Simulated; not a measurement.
## SiC/Be2C/NbB2: a contact from a semiconductor to a metal

Is SiC/Be2C/NbB2 a contact for electrons or for holes? The semiconductor is SiC zinc blende(111), undoped, with its far face capped by hydrogen, and the metal is NbB2 AlB2(0001), with Be2C fluorite(111) between them (whole trilayers). After relaxation the nearest pair at the metal is B–C at 1.86 Å, along the normal. The common net has a side of 3.097 Å, which strains the semiconductor by +0.0 %, the layer between by +1.1 % and the metal by -0.4 %, against typed lattice constants near PBE's. The first steps treat the bulk crystals alone.

Calculated with an electronic-structure code; PBE DFT, plane waves, PAW files, in the first sound run; inputs show where later runs differ.

## (1) Set-up

It takes space group F-43m (No. 216, cubic). The conventional cell has a = 4.380 Å, b = 4.380 Å, c = 4.380 Å, α = 90.00°, β = 90.00°, γ = 90.00°. Si has 4 C at 1.90 Å nearest. Nearest to C lie 4 Si at 1.90 Å. Farther neighbours are not listed.

## (2) The strained electrode, 6 atoms, electrode SiC zinc blende(111)

The electrode is held to the junction's net and relaxed along the normal; its spacing is used for the ideal lead layers.

input.yaml

```yaml
crystal:
  lattice:
    - [3.097, 0.0, 0.0]
    - [-1.5485, 2.6820806755, 0.0]
    - [0.0, 0.0, 7.5866014998]
  atoms:
    - { symbol: Si, position: [0.0, 0.0, 0.0] }
    - { symbol: C, position: [0.0, 0.0, 0.25] }
    - { symbol: Si, position: [0.3333333333, 0.6666666667, 0.3333333333] }
    - { symbol: C, position: [0.3333333333, 0.6666666667, 0.5833333333] }
    - { symbol: Si, position: [0.6666666667, 0.3333333333, 0.6666666667] }
    - { symbol: C, position: [0.6666666667, 0.3333333333, 0.9166666667] }
kpoints:
  mp_grid: { grid: [12, 12, 4] }
scf:
  occupations: { method: fermi_dirac, width: 0.1 }
  max_iter: 150
hamiltonian:
  xc: pbe
relax:
  f_tol: 0.01
  max_steps: 40
  cell: { fix: [a, b, angles] }
```

The run is started by

```sh
$ dft run input.yaml --threads 4 --pin off --max-ram 16384MiB --backend cpu --events-out ev --progress --plain --runs-dir out
```

Numbers of over 12 decimals in the logs are rounded to 6 here.

Output:

```text
Engine: dft, aarch64-unknown-linux-gnu
Pseudopotentials: kind: paw
Pseudopotential: Si, paw, valence charge 4, recommended cutoff 420 eV (normal), Si.paw
Pseudopotential: C, paw, valence charge 4, recommended cutoff 420 eV (normal), C.paw
Functional definition: PBE
  parameter kappa = 0.804
  parameter beta = 0.066725
  exchange = pbe_x(kappa = kappa, mu = beta*pi^2/3)
  correlation = pbe_c(beta = beta)
Crystal: 6 atoms, lattice volume = 63.017 Å³
Basis set: ecut = 420 eV, 1225 PW (Γ), exchange–correlation on 48×48×108 points (8 copies of the dense FFT grid, shifted against one another)
Bands: 18, of which v1, the nominal top of the filled ones, is band 12 counted from 1 (11 counted from 0)
Symmetry: 18 space group operations
Space group: R3m (ITA 160), of the structure as read, at distance tolerance 4.0e-5 Å
k-points: 69 of 576 (time reversal used)
Non-local potential: Si, projectors of the file, l = 0: 2, l = 1: 2, l = 2: 2
Non-local potential: C, projectors of the file, l = 0: 2, l = 1: 2, l = 2: 1
PAW form: soft (Blöchl's): semilocal exchange-correlation on the pseudo side does not see the compensation charge
PAW one-centre angular grid: Si, 110 points (default); XC on 64 Gauss nodes
PAW one-centre angular grid: C, 110 points (default); XC on 64 Gauss nodes
Initial density: superposition of atomic densities (neutral atoms: chi_scale 0, normalization atom), corrected by the library's trained network
Initial wavefunctions: pseudopotential atomic-orbital guess
Functional: x = pbe(κ = 0.804, μ = 0.219515), c = pbe(β = 0.066725)
SCF iter   1: F=—  HF=-2661.480583 eV  |F-HF|=—  |Δ(HF+E_count)|=         —  Δρ=2.38e-3  dr2=3.80e-3  ethr=1.77e-3  ⟨swp⟩=5.7  Hψ=7146  notcnv=0
preconditioner: auto → none  [insulator: Δε(μ)=1.348 eV  Ē_g=11.854 eV  σ=0.100 eV  W_gap=1.00  n_scr=4 (ndim 8)  ℏωp=22.9 eV  f_vac=0.000  D(μ)=0.00/eV (n_scr^D=0)  ε∞_Penn≈4.7]
SCF iter   2: F=—  HF=-2661.480514 eV  |F-HF|=—  |Δ(HF+E_count)|=   6.86e-5  Δρ=5.54e-4  dr2=5.85e-5  ethr=1.58e-5  ⟨swp⟩=2.3  Hψ=2590  notcnv=0
SCF iter   3: F=—  HF=-2661.480679 eV  |F-HF|=—  |Δ(HF+E_count)|=   1.65e-4  Δρ=2.58e-4  dr2=1.20e-5  ethr=2.44e-7  ⟨swp⟩=2.8  Hψ=1980  notcnv=0
iter 4 did not close the SCF: its close was put off for the readings that it lacked (scf_convergence_deferred on its scf_iter line)
SCF iter   4: F=-2661.480725 eV  HF=-2661.480725 eV  |F-HF|=1.88e-7  |Δ(HF+E_count)|=   4.61e-5  Δρ=1.36e-5  dr2=5.17e-8  ethr=5.01e-8  ⟨swp⟩=2.0  Hψ=1946  notcnv=0
iter 5 did not close the SCF: its close was put off for the readings that it lacked (scf_convergence_deferred on its scf_iter line)
SCF iter   5: F=-2661.480725 eV  HF=-2661.480725 eV  |F-HF|=7.41e-10  |Δ(HF+E_count)|=   2.12e-7  Δρ=1.49e-6  dr2=9.24e-10  ethr=2.16e-10  ⟨swp⟩=2.0  Hψ=1968  notcnv=0
SCF iter   6: F=-2661.480725 eV  HF=-2661.480725 eV  |F-HF|=3.09e-11  |Δ(HF+E_count)|=  8.72e-10  Δρ=2.40e-7  dr2=2.16e-11  ethr=3.85e-12  ⟨swp⟩=1.4  Hψ=3467  notcnv=0
SCF 1 converged in 6 iterations: F = -2661.480725 eV  dr2 = 2.16e-11
  greatest PAW one-centre occupation: 0.643 electrons in one spin orbital (limit 2), on the C atom at site 5 (counted from 0), in its partial waves of l = 0
relax step   1: F+E_penalty+E_count = -2661.48072521 eV  Δ(F+E_penalty+E_count) = +0.000e0 eV  max|allowed force component| = 6.019e-4 eV/Å  Δτ_max = 0.0000 Å  P = -0.028 GPa  Ω = 63.017 Å³  fix = [a, b, alpha, beta, gamma]  reactions: a -0.015, b -0.015 GPa  (6 SCF iters, dr2 threshold 1.00e-7 eV, accepted)
Crystal: 6 atoms, lattice volume = 63.013 Å³
Initial density: handed on by an earlier stage of this run
Initial wavefunctions: those handed on with the density
iter 1 solved again at ethr=1.37e-9 eV; its pass at ethr=3.10e-3 eV (dr2=3.29e-7 eV) is discarded
SCF iter   1: F=—  HF=-2661.480711 eV  |F-HF|=—  |Δ(HF+E_count)|=         —  Δρ=2.20e-5  dr2=3.34e-7  ethr=1.37e-9  ⟨swp⟩=2.7  Hψ=6870  notcnv=0
preconditioner: auto → none  [insulator: Δε(μ)=1.373 eV  Ē_g=11.864 eV  σ=0.100 eV  W_gap=1.00  n_scr=4 (ndim 8)  ℏωp=22.9 eV  f_vac=0.000  D(μ)=0.00/eV (n_scr^D=0)  ε∞_Penn≈4.7]
SCF iter   2: F=—  HF=-2661.480735 eV  |F-HF|=—  |Δ(HF+E_count)|=   2.39e-5  Δρ=5.92e-6  dr2=1.72e-8  ethr=1.37e-9  ⟨swp⟩=2.0  Hψ=2070  notcnv=0
iter 3 did not close the SCF: its close was put off for the readings that it lacked (scf_convergence_deferred on its scf_iter line)
SCF iter   3: F=-2661.480735 eV  HF=-2661.480735 eV  |F-HF|=8.64e-11  |Δ(HF+E_count)|=   4.45e-9  Δρ=1.91e-6  dr2=1.30e-9  ethr=7.19e-11  ⟨swp⟩=2.1  Hψ=2054  notcnv=0
iter 4 did not close the SCF: its close was put off for the readings that it lacked (scf_convergence_deferred on its scf_iter line)
SCF iter   4: F=-2661.480735 eV  HF=-2661.480735 eV  |F-HF|=1.64e-11  |Δ(HF+E_count)|=  2.50e-11  Δρ=3.09e-7  dr2=2.37e-11  ethr=5.40e-12  ⟨swp⟩=2.0  Hψ=2072  notcnv=0
iter 5 did not close the SCF: its close was put off for the readings that it lacked (scf_convergence_deferred on its scf_iter line)
SCF iter   5: F=-2661.480735 eV  HF=-2661.480735 eV  |F-HF|=9.09e-13  |Δ(HF+E_count)|=  1.86e-11  Δρ=2.91e-8  dr2=3.26e-13  ethr=1.00e-12  ⟨swp⟩=1.0  Hψ=1242  notcnv=0
iter 6 did not close the SCF: its close was put off for the readings that it lacked (scf_convergence_deferred on its scf_iter line)
SCF iter   6: F=-2661.480735 eV  HF=-2661.480735 eV  |F-HF|=4.55e-13  |Δ(HF+E_count)|=  4.55e-13  Δρ=5.73e-9  dr2=1.10e-14  ethr=1.00e-12  ⟨swp⟩=1.0  Hψ=1242  notcnv=0
SCF iter   7: F=-2661.480735 eV  HF=-2661.480735 eV  |F-HF|=0.00e0  |Δ(HF+E_count)|=  1.36e-12  Δρ=1.24e-9  dr2=7.56e-16  ethr=1.00e-12  ⟨swp⟩=1.0  Hψ=2760  notcnv=0
SCF 2 converged in 7 iterations: F = -2661.480735 eV  dr2 = 7.56e-16
relax step   2: F+E_penalty+E_count = -2661.48073472 eV  Δ(F+E_penalty+E_count) = -9.504e-6 eV  max|allowed force component| = 1.022e-3 eV/Å  Δτ_max = 0.0000 Å  P = -0.011 GPa  Ω = 63.013 Å³  energy of the carried Pulay correction = +8.637e-6 eV  fix = [a, b, alpha, beta, gamma]  reactions: a -0.010, b -0.010 GPa  (7 SCF iters, dr2 threshold 7.10e-9 eV, accepted)
Initial wavefunctions: pseudopotential atomic-orbital guess (no wavefunctions were taken with the density)
iter 1 solved again at ethr=7.88e-8 eV; its pass at ethr=3.10e-3 eV (dr2=1.89e-5 eV) is discarded
SCF iter   1: F=—  HF=-2661.480711 eV  |F-HF|=—  |Δ(HF+E_count)|=         —  Δρ=4.10e-6  dr2=4.73e-9  ethr=7.88e-8  ⟨swp⟩=3.0  Hψ=10492  notcnv=0
eigensolver tolerance schedule: the retry pair's looser diagonalisation over-reported the residual by 3996.91 of it (diagonalisation noise at 0.11 of the residual, at the tolerance the schedule requests for it); recorded, not acted on — ethr = c·dr2/N_el stays at c = 1.0e-1
SCF iter   2: F=—  HF=-2661.480735 eV  |F-HF|=—  |Δ(HF+E_count)|=   2.40e-5  Δρ=2.24e-6  dr2=1.79e-9  ethr=1.97e-11  ⟨swp⟩=3.0  Hψ=2815  notcnv=0
SCF iter   3: F=—  HF=-2661.480735 eV  |F-HF|=—  |Δ(HF+E_count)|=  2.13e-10  Δρ=1.44e-6  dr2=6.54e-10  ethr=7.44e-12  ⟨swp⟩=1.0  Hψ=1242  notcnv=0
SCF iter   4: F=—  HF=-2661.480735 eV  |F-HF|=—  |Δ(HF+E_count)|=  4.27e-11  Δρ=9.20e-7  dr2=2.44e-10  ethr=2.73e-12  ⟨swp⟩=1.0  Hψ=1242  notcnv=0
SCF iter   5: F=—  HF=-2661.480735 eV  |F-HF|=—  |Δ(HF+E_count)|=  1.82e-12  Δρ=7.00e-7  dr2=1.37e-10  ethr=1.02e-12  ⟨swp⟩=1.0  Hψ=1242  notcnv=0
SCF iter   6: F=—  HF=-2661.480735 eV  |F-HF|=—  |Δ(HF+E_count)|=  9.09e-13  Δρ=5.39e-7  dr2=8.16e-11  ethr=1.00e-12  ⟨swp⟩=1.0  Hψ=1242  notcnv=0
iter 7 did not close the SCF: its close was put off for the readings that it lacked (scf_convergence_deferred on its scf_iter line)
SCF iter   7: F=-2661.480735 eV  HF=-2661.480735 eV  |F-HF|=1.82e-12  |Δ(HF+E_count)|=  9.09e-13  Δρ=2.86e-7  dr2=2.31e-11  ethr=1.00e-12  ⟨swp⟩=1.0  Hψ=1242  notcnv=0
iter 8 did not close the SCF: its close was put off for the readings that it lacked (scf_convergence_deferred on its scf_iter line)
SCF iter   8: F=-2661.480735 eV  HF=-2661.480735 eV  |F-HF|=4.55e-13  |Δ(HF+E_count)|=  9.09e-13  Δρ=1.04e-7  dr2=3.04e-12  ethr=1.00e-12  ⟨swp⟩=1.0  Hψ=1242  notcnv=0
iter 9 did not close the SCF: its close was put off for the readings that it lacked (scf_convergence_deferred on its scf_iter line)
SCF iter   9: F=-2661.480735 eV  HF=-2661.480735 eV  |F-HF|=4.55e-13  |Δ(HF+E_count)|=  9.09e-13  Δρ=3.64e-8  dr2=3.63e-13  ethr=1.00e-12  ⟨swp⟩=1.0  Hψ=1242  notcnv=0
iter 10 did not close the SCF: its close was put off for the readings that it lacked (scf_convergence_deferred on its scf_iter line)
SCF iter  10: F=-2661.480735 eV  HF=-2661.480735 eV  |F-HF|=1.36e-12  |Δ(HF+E_count)|=  4.55e-13  Δρ=3.81e-10  dr2=8.67e-17  ethr=1.00e-12  ⟨swp⟩=1.0  Hψ=1242  notcnv=0
SCF iter  11: F=-2661.480735 eV  HF=-2661.480735 eV  |F-HF|=9.09e-13  |Δ(HF+E_count)|=  9.09e-13  Δρ=4.02e-10  dr2=8.26e-17  ethr=1.00e-12  ⟨swp⟩=1.0  Hψ=2766  notcnv=0
SCF 3 converged in 11 iterations: F = -2661.480735 eV  dr2 = 8.26e-17
relax step   3: F+E_penalty+E_count = -2661.48073472 eV  Δ(F+E_penalty+E_count) = +2.274e-12 eV  max|allowed force component| = 1.022e-3 eV/Å  Δτ_max = 0.0000 Å  P = -0.012 GPa  Ω = 63.013 Å³  fix = [a, b, alpha, beta, gamma]  reactions: a -0.011, b -0.011 GPa  stress off target by 1.37e-2 GPa on what of the cell is left free  SCF on the basis re-selected at this cell (its energy is not comparable with the rows above)  (11 SCF iters)
basis re-selected at this cell: Δ(F+E_penalty+E_count) = +2.274e-12 eV, ΔP = -0.000 GPa vs the last step (what re-selecting the basis moved, of the pressure what is left beyond the Pulay correction that the steps carried, after the strain that the cell walked since its last selection, with what the two solves' SCF thresholds leave and, on support functions, any second-order correction that the steps lacked; it is no  [...]
SCF converged after 11 iterations
Free energy (F): -2661.480735 eV
Harris-Foulkes:  -2661.480735 eV  (|F-HF|=9.09e-13)
Internal energy: -2661.480680 eV  (E = F + TS)
E sigma→0 (E₀):  -2661.480708 eV
Entropy (-TS):   -0.000054 eV (-0.009 meV/atom)
Fermi energy:    10.071551 eV
--- Per-component energies (eV) ---
  E_band       = 82.509951
  E_kinetic    = 404.742827
  E_local      = -315.956988  (includes V_loc(G=0)·N_el)
  E_nonlocal   = 154.990211
  E_hartree    = 96.611039
  E_xc         = -315.708293
  E_vxc        = -327.066085  (∫ρ·V_xc dr)
  E_paw        = -1836.062422  (= ΣΔE_a)
  E_vpaw       = -27.422126  (= ΣTr[D̂ρ^β])
  E_aug_tail   = 0.000034  (compensation charges beyond the density's cutoff)
  E_ewald      = -850.097088
  E_smearing   = -0.000054  (= −TS)
  E_closure    = 0.000000  (closes the sum)
  Σ components = -2661.480735   (vs F -2661.480735, Δ=0.00e0)
--- Forces (eV/Å), atoms counted from 1 ---
  atom   1  Si    -0.00000000     0.00000000     0.00102225
  atom   2  C      0.00000000    -0.00000000    -0.00102214
  atom   3  Si    -0.00000000     0.00000000     0.00102225
  atom   4  C      0.00000000    -0.00000000    -0.00102214
  atom   5  Si    -0.00000000     0.00000000     0.00102225
  atom   6  C      0.00000000    -0.00000000    -0.00102214
  max |Σ_I F_I| component: 3.54e-7 eV/Å
--- Stress (GPa, compression-positive) ---
       -0.010601       0.000000      -0.000000
        0.000000      -0.010601      -0.000000
       -0.000000      -0.000000      -0.013740
  P = ⅓ Tr σ = -0.0116 GPa (-0.116 kbar)
--- Relaxed structure (2 steps of the walk, 2 accepted, 1 SCFs on fresh bases) ---
  F+E_penalty+E_count = -2661.48073472 eV   max|allowed force component| = 1.022e-3 eV/Å   (the final SCF, on the basis selected at the relaxed cell)
  cell:  # Å, volume = 63.0125 Å³
    - [3.097000, 0, 0]
    - [-1.548500, 2.682081, 0]
    - [0, 0, 7.586017]
  atoms:
    - { symbol: Si, position: [0, 0, -3.873759538431512e-6] }
    - { symbol: C, position: [0, 0, 0.250004] }
    - { symbol: Si, position: [0.333333, 0.666667, 0.333329] }
    - { symbol: C, position: [0.333333, 0.666667, 0.583337] }
    - { symbol: Si, position: [0.666667, 0.333333, 0.666663] }
    - { symbol: C, position: [0.666667, 0.333333, 0.916671] }
```

Run time: 5.2 s. Hardware: 4 threads of Arm Neoverse V2, shared host; peak memory 0.42 GiB.

Little changed from the start: no atom moved by 0.005 Å and no cell edge by 0.1 %.

This step gave:

```
free energy  : -2661.4807 eV
Fermi energy : 10.07 eV
pressure     : -0.01165 GPa
```

## (3) Layer spacing of the electrode, 3 atoms, electrode NbB2 AlB2(0001)

System of this step: NbB2. It takes space group P6/mmm (No. 191, hexagonal). The conventional cell has a = 3.097 Å, b = 3.097 Å, c = 3.330 Å, α = 90.00°, β = 90.00°, γ = 120.00°. Nearest to Nb lie 12 B at 2.44 Å. Nearest to B lie 3 B at 1.79 Å and 6 Nb at 2.44 Å. Farther neighbours are not listed.

The electrode is held to the junction's net and relaxed along the normal; its spacing is used for the ideal lead layers.

input.yaml, the sections that differ from step 2:

```yaml
crystal:
  lattice:
    - [3.097, 0.0, 0.0]
    - [-1.5485, 2.6820806755, 0.0]
    - [0.0, 0.0, 3.3297144695]
  atoms:
    - { symbol: Nb, position: [0.0, 0.0, 0.0] }
    - { symbol: B, position: [0.3333333333, 0.6666666667, 0.5] }
    - { symbol: B, position: [0.6666666667, 0.3333333333, 0.5] }
kpoints:
  mp_grid: { grid: [12, 12, 9] }
# scf, hamiltonian, relax: as in step 2
```

Output:

```text
[...]
Crystal: 3 atoms, lattice volume = 27.658 Å³
Basis set: ecut = 420 eV, 551 PW (Γ), exchange–correlation on 48×48×48 points (8 copies of the dense FFT grid, shifted against one another)
Bands: 14, of which v1, the nominal top of the filled ones, is band 10 counted from 1 (9 counted from 0)
Symmetry: 24 space group operations
[...]
k-points: 95 of 1296
[...]
SCF iter   1: F=—  HF=-4866.323134 eV  |F-HF|=—  |Δ(HF+E_count)|=         —  Δρ=1.35e-3  dr2=2.68e-4  ethr=1.77e-3  ⟨swp⟩=5.1  Hψ=7097  notcnv=0
[...]
SCF iter   6: F=-4866.322923 eV  HF=-4866.322923 eV  |F-HF|=1.68e-9  |Δ(HF+E_count)|=   2.40e-8  Δρ=4.29e-6  dr2=2.45e-9  ethr=2.91e-10  ⟨swp⟩=1.9  Hψ=4589  notcnv=0
SCF 1 converged in 6 iterations: F = -4866.322923 eV  dr2 = 2.45e-9
[...]
relax step   1: F+E_penalty+E_count = -4866.32292314 eV  Δ(F+E_penalty+E_count) = +0.000e0 eV  max|allowed force component| = 3.824e-16 eV/Å  Δτ_max = 0.0000 Å  P = +2.164 GPa  Ω = 27.658 Å³  fix = [a, b, alpha, beta, gamma]  reactions: a +2.456, b +2.456 GPa  (6 SCF iters, dr2 threshold 1.00e-7 eV, accepted)
Crystal: 3 atoms, lattice volume = 27.786 Å³
Basis set: ecut = 420 eV, 563 PW (Γ), exchange–correlation on 48×48×48 points (8 copies of the dense FFT grid, shifted against one another)
[...]
SCF iter   6: F=-4866.323204 eV  HF=-4866.323204 eV  |F-HF|=5.46e-12  |Δ(HF+E_count)|=  8.28e-11  Δρ=2.15e-7  dr2=8.87e-12  ethr=2.45e-12  ⟨swp⟩=1.0  Hψ=3690  notcnv=0
SCF 2 converged in 6 iterations: F = -4866.323204 eV  dr2 = 8.87e-12
relax step   2: F+E_penalty+E_count = -4866.32320431 eV  Δ(F+E_penalty+E_count) = -2.812e-4 eV  max|allowed force component| = 2.498e-16 eV/Å  Δτ_max = 0.0000 Å  P = +0.900 GPa  Ω = 27.786 Å³  energy of the carried Pulay correction = -1.598e-4 eV  fix = [a, b, alpha, beta, gamma]  reactions: a +1.583, b +1.583 GPa  (6 SCF iters, dr2 threshold 3.00e-7 eV, accepted)
Crystal: 3 atoms, lattice volume = 27.757 Å³
[...]
SCF iter   6: F=-4866.323283 eV  HF=-4866.323283 eV  |F-HF|=3.64e-12  |Δ(HF+E_count)|=  9.09e-13  Δρ=4.78e-8  dr2=4.33e-13  ethr=1.00e-12  ⟨swp⟩=1.0  Hψ=3040  notcnv=0
SCF 3 converged in 6 iterations: F = -4866.323283 eV  dr2 = 4.33e-13
relax step   3: F+E_penalty+E_count = -4866.32328305 eV  Δ(F+E_penalty+E_count) = -7.874e-5 eV  max|allowed force component| = 3.793e-16 eV/Å  Δτ_max = 0.0000 Å  P = +1.184 GPa  Ω = 27.757 Å³  energy of the carried Pulay correction = -1.236e-4 eV  fix = [a, b, alpha, beta, gamma]  reactions: a +1.779, b +1.779 GPa  (6 SCF iters, dr2 threshold 3.00e-7 eV, accepted)
[...]
SCF iter   8: F=-4866.323411 eV  HF=-4866.323411 eV  |F-HF|=9.09e-13  |Δ(HF+E_count)|=  9.09e-13  Δρ=1.59e-10  dr2=6.31e-18  ethr=1.00e-12  ⟨swp⟩=1.6  Hψ=3126  notcnv=0
SCF 4 converged in 8 iterations: F = -4866.323411 eV  dr2 = 6.31e-18
relax step   4: F+E_penalty+E_count = -4866.32341099 eV  Δ(F+E_penalty+E_count) = -1.279e-4 eV  max|allowed force component| = 3.793e-16 eV/Å  Δτ_max = 0.0000 Å  P = +1.190 GPa  Ω = 27.757 Å³  fix = [a, b, alpha, beta, gamma]  reactions: a +1.782, b +1.782 GPa  stress off target by 5.87e-3 GPa on what of the cell is left free  SCF on the basis re-selected at this cell (its energy is not comparable with the rows above)  (8 SCF iters)
basis re-selected at this cell: Δ(F+E_penalty+E_count) = -1.279e-4 eV, ΔP = +0.006 GPa vs the last step (what re-selecting the basis moved, of the pressure what is left beyond the Pulay correction that the steps carried, after the strain that the cell walked since its last selection, with what the two solves' SCF thresholds leave and, on support functions, any second-order correction that the steps lacked; it is no m [...]
SCF converged after 8 iterations
Free energy (F): -4866.323411 eV
[...]
Internal energy: -4866.289981 eV  (E = F + TS)
E sigma→0 (E₀):  -4866.306696 eV
Entropy (-TS):   -0.033430 eV (-11.143 meV/atom)
Fermi energy:    18.394717 eV
[...]
--- Stress (GPa, compression-positive) ---
        1.782196       0.000000      -0.000000
       -0.000000       1.782196      -0.000000
       -0.000000      -0.000000       0.005873
  P = ⅓ Tr σ = 1.1901 GPa (11.901 kbar)
--- Relaxed structure (3 steps of the walk, 3 accepted, 1 SCFs on fresh bases) ---
[...]
cell:  # Å, volume = 27.7567 Å³
    - [3.097000, 0, 0]
    - [-1.548500, 2.682081, 0]
    - [0, 0, 3.341604]
  atoms:
    - { symbol: Nb, position: [0, 0, 0] }
    - { symbol: B, position: [0.333333, 0.666667, 0.5] }
    - { symbol: B, position: [0.666667, 0.333333, 0.5] }
```

Elapsed: 1.9 s, on 4 threads; peak memory 0.34 GiB; 6.6 s of CPU time.

Step by step:

```tsv
step	energy less that of the first step (eV)	largest force component (eV/Å)	pressure (GPa)	volume (Å³)
1	0.0000	0.0000	2.16	27.66
2	-0.0003	0.0000	0.90	27.79
3	-0.0004	0.0000	1.18	27.76
4*	-0.0005	0.0000	1.19	27.76
```

Relaxation steps marked * repeat the geometry before them on a plane-wave basis chosen anew for their cell, so energy and pressure can jump there.

The run keeps the 24 symmetry operations that it works with, so distortions that break them were not tested.

```tsv
conventional cell, symmetrised	before	after	change
a (Å)	3.097	3.097	-0.0 %
b (Å)	3.097	3.097	-0.0 %
c (Å)	3.330	3.342	+0.4 %
volume (Å³/atom)	9.22	9.25	+0.4 %
```

Final coordinates:

```cif
data_structure
_symmetry_space_group_name_H-M 'P 1'
_symmetry_Int_Tables_number 1
_cell_length_a 3.0970
_cell_length_b 3.0970
_cell_length_c 3.3416
_cell_angle_alpha 90.000
_cell_angle_beta 90.000
_cell_angle_gamma 120.000
_cell_volume 27.76
loop_
_atom_site_label
_atom_site_type_symbol
_atom_site_fract_x
_atom_site_fract_y
_atom_site_fract_z
_atom_site_occupancy
Nb1 Nb 0.00000 0.00000 0.00000 1
B2 B 0.33333 0.66667 0.50000 1
B3 B 0.66667 0.33333 0.50000 1
```

Numbers from this step:

| Item | Value |
| --- | --- |
| free energy | -4866.3234 eV |
| Fermi energy | 18.39 eV |
| pressure | 1.190 GPa |

The cell grew by 0.4 % in volume.

[end of part 1 of 5]

[Logs are printed without paths, hosts, clocks, repeated set-up lines and the standing remarks that a program may print on its own settings, such as how far it seeks lower states.]

[Hosts, paths, dates, database ids (printed as entryN), source tags and the programs' standing remarks are cut or masked in the printed files.]
